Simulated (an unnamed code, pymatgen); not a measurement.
# An unknown phase: cell and symmetry from its lines

The list is the powder pattern of one crystalline phase, taken with Co Kα1 X-rays, λ = 1.78896 Å. Its formula is Be3Si2. Its calculated density is 2.41 g/cm³.

The pattern is calculated, not measured: kinematic powder X-ray diffraction, neutral independent atoms without anomalous dispersion, Lorentz-polarisation factor of an unpolarised beam without monochromator (pymatgen; no thermal factor). Listed are lines of intensity 0.1 or more between 5° and 80°.

2θ in degrees (relative intensity): 22.873 (1.6), 31.271 (19), 39.096 (100), 46.727 (13), 55.656 (49), 57.303 (30), 60.953 (0.4), 65.236 (2.3), 70.108 (18), 75.544 (19)

**Task.** Index the lines, give the cell and say what the absences tell of the space group.

A cell with hexagonal axes accounts for every line: 1/d² = 4(h² + hk + k²)/(3a²) + l²/c². Least squares over the listed lines gives 4/(3a²) = 0.090789 and 1/c² = 0.049139 Å⁻².

```
2θ (°)  1/d² obs  hkl  1/d² calc
22.873   0.04914  001    0.04914
31.271   0.09079  100    0.09079
39.096   0.13993  101    0.13993
46.727   0.19655  002    0.19655
55.656   0.27237  110    0.27237
57.303   0.28734  102    0.28734
60.953   0.32151  111    0.32151
65.236   0.36316  200    0.36316
70.108   0.41230  201    0.41230
75.544   0.46892  112    0.46892
```

Cell: a = 3.8322 Å, c = 4.5112 Å; volume 57.4 Å³.

In the true structure no condition holds for general hkl: the lattice is primitive. The space group sets no further condition on zones or rows. Absences alone leave P3, P-3, P312, P321, P3m1, P31m, P-31m, P-3m1, P6, P-6, P6/m, P622, P6mm, P-6m2, P-62m and P6/mmm; intensities must choose among them.

Z = ρV/(1.6605 M) = 2.41 × 57.4/(1.6605 × 83.21) = 1.00, so Z = 1.

The structure behind the pattern is Be3Si2 in P-6m2 (no. 187):

```
site  atom    x    y       z
  1a    Si    0    0       0
  1d    Si  1/3  2/3     1/2
  1c    Be  1/3  2/3       0
  2i    Be  2/3  1/3  0.2562
```

The structure is made up (other elements in a known structure type) and was relaxed with DFT (PBEsol) in that symmetry; it need not be stable.

Run times and hardware (Be3Si2), all on 4 threads of Arm Neoverse V1, shared host:

| program | run | level | atoms | k-mesh | cutoff | wall time |
| --- | --- | --- | --- | --- | --- | --- |
| pymatgen | X-ray powder pattern | – | – | – | – | 1.4 s |
| unnamed code | cell relaxation | PBEsol | 5 | 8×8×6 | 420 eV | 4.4 s |

[Logs are printed without paths, hosts, clocks, repeated set-up lines and the standing remarks that a program may print on its own settings, such as how far it seeks lower states.]

[A formula made up here can match a known compound.]
